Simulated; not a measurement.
Entries from a set of simulations; values are calculated unless marked as measured.

## Stack of 1T-PtSSe under alpha-Al2Se3 ferroelectric layer, upper layer turned by 180° in a perpendicular field

The cell holds 8 atoms: 4 Se, 1 Pt, 1 S and 2 Al. Its edges and angles: a = 3.690 Å, b = 3.690 Å, c = 30.404 Å, α = 90.0°, β = 90.0°, γ = 120.0°. Regions: layer 1: 1T-PtSSe, 3 atoms (1 Se, 1 Pt and 1 S); layer 2: alpha-Al2Se3 ferroelectric layer, 5 atoms (3 Se and 2 Al). Vacuum lies along c.

```xyz
8
Lattice="3.6896 0.0000 0.0000 -1.8448 3.1953 0.0000 0.0000 0.0000 30.4044" Properties=species:S:1:pos:R:3
Se    1.8448    1.0651    9.0000
Pt    0.0000    0.0000   10.3124
S     0.0000    2.1302   11.4927
Se    0.0000    2.1302   15.0969
Al    0.0000    0.0000   16.2597
Se    0.0000    0.0000   18.5737
Al    1.8448    1.0651   20.1477
Se    0.0000    2.1302   21.4044
```

* method: plane-wave DFT, PBE-D3(BJ), built-in PAW (and 1 further level or step)
* program: unnamed code
* settings of one run: cutoff 420 eV, 12×12×1 k-mesh, smearing width 0.02585 eV, 2 layers, PAW set soft 2
* cost: 4 runs, 9.5 min in all on 4 threads of Intel Xeon at 2.50GHz (Skylake/Cascade Lake), shared host (the runs of this entry)
* notes: The program’s warnings: xc potential rough in thin density. Semilocal functionals give gaps that are too small, and excitons are not included. Spin-orbit coupling is left out, which matters for the bands of elements this heavy.
* gap without field: 0.0907 eV
* ionisation energy, upper face: 6.28 eV
* electron affinity, upper face: 6.19 eV
* step between the vacuum levels: 2.04 eV
* equivalent conductor thickness, atoms held: 14.4 Å

The induced dipole equals that of a perfect conductor 14.44 Å thick, while the outer atoms lie 12.40 Å apart; an out-of-plane ε follows only once a thickness t is chosen, by 1 − 1/ε = 14.44 Å / t. The two faces differ: the vacuum level above lies 2.04 eV higher than the one below.

### Stack of 1T-NiS2 under 2H-WSSe, shifted by a third of the diagonal in a perpendicular field

The cell holds 6 atoms: 3 S, 1 Ni, 1 Se and 1 W. Cell: a = 3.264 Å, b = 3.264 Å, c = 26.519 Å, α = 90.0°, β = 90.0°, γ = 120.0°. Regions: layer 1: 1T-NiS2, 3 atoms (2 S and 1 Ni); layer 2: 2H-WSSe, 3 atoms (1 Se, 1 W and 1 S). Vacuum lies along c.

| Quantity | Value |
| --- | --- |
| method | plane-wave DFT, PBE-D3(BJ), built-in PAW (and 1 further level or step) |
| program | unnamed code |
| settings of one run | cutoff 420 eV, 18×18×1 k-mesh, smearing width 0.02585 eV, 2 layers, stack of 1T-NiS2 under 2H-WSSe, shifted by a third of the diagonal, PAW set soft 2 |
| cost | 4 runs, 9.9 min in all on 2 threads of Intel Xeon at 2.50GHz (Skylake/Cascade Lake), shared host (the runs of this entry) |
| notes | This run has no spin polarisation, although Ni can carry a moment. The program’s warnings: xc potential rough in thin density. Semilocal functionals give gaps that are too small, and excitons are not included. The main runs have no spin polarisation; a magnetic state could lie lower and would change these results. Spin-orbit coupling is left out, which matters for the bands of elements this heavy. |
| gap without field | 0.0937 eV |
| ionisation energy, upper face | 5.57 eV |
| electron affinity, upper face | 5.48 eV |
| step between the vacuum levels | 0.240 eV |
| equivalent conductor thickness, atoms held | 10.3 Å |

The induced dipole equals that of a perfect conductor 10.27 Å thick, while the outer atoms lie 8.52 Å apart; an out-of-plane ε follows only once a thickness t is chosen, by 1 − 1/ε = 10.27 Å / t. The two faces differ: the vacuum level above lies 0.24 eV higher than the one below.

### 3-layer 1T-MgI2 (AA) in a perpendicular field

The cell holds 9 atoms: 6 I and 3 Mg. Cell: a = 4.127 Å, b = 4.127 Å, c = 35.044 Å, α = 90.0°, β = 90.0°, γ = 120.0°. Regions: layer 1: 1T-MgI2, 3 atoms (2 I and 1 Mg); layer 2: 1T-MgI2, 3 atoms (2 I and 1 Mg); layer 3: 1T-MgI2, 3 atoms (2 I and 1 Mg). Vacuum lies along c.

```xyz
9
Lattice="4.1266 0.0000 0.0000 -2.0633 3.5738 0.0000 0.0000 0.0000 35.0441" Properties=species:S:1:pos:R:3
I     2.0633    1.1913    9.0000
Mg    0.0000    0.0000   10.6822
I     0.0000    2.3825   12.3606
I     2.0633    1.1913   15.8453
Mg    0.0000    0.0000   17.5221
I     0.0000    2.3825   19.1988
I     2.0633    1.1913   22.6836
Mg    0.0000    0.0000   24.3620
I     0.0000    2.3825   26.0441
```

- method: plane-wave DFT, PBE-D3(BJ), built-in PAW (and 1 further level or step)
- program: unnamed code
- settings of one run: cutoff 420 eV, 12×12×1 k-mesh, smearing width 0.02585 eV, 3 layers, stack 3-layer 1T-MgI2 (AA), PAW set soft 2
- cost: 6 runs, 16 min in all on 4 threads of Intel Xeon at 2.50GHz (Skylake/Cascade Lake), shared host (the runs of this entry)
- notes: The program’s warnings: xc potential rough in thin density. Semilocal functionals give gaps that are too small, and excitons are not included. Spin-orbit coupling is left out, which matters for the bands of elements this heavy.
- gap without field: 3.59 eV
- ionisation energy, upper face: 6.32 eV
- electron affinity, upper face: 2.73 eV
- equivalent conductor thickness, atoms held: 15.5 Å

The induced dipole equals that of a perfect conductor 15.53 Å thick, while the outer atoms lie 17.04 Å apart; an out-of-plane ε follows only once a thickness t is chosen, by 1 − 1/ε = 15.53 Å / t. The gap goes from 3.59 eV to 2.61 eV at 0.3 V/Å. In a field the lowest empty level of a wide-gap layer can be a state in the vacuum, whose place depends on the cell.

[Logs are printed without paths, hosts, clocks, repeated set-up lines and the standing remarks that a program may print on its own settings, such as how far it seeks lower states.]

[Hosts, paths, dates, database ids (printed as entryN), source tags and the programs' standing remarks are cut or masked in the printed files.]

[Maps of the electrostatic potential energy from the program leave out the sawtooth potential of an applied field or a dipole correction, so their vacuum need not be flat; planar profiles and work functions include it.]
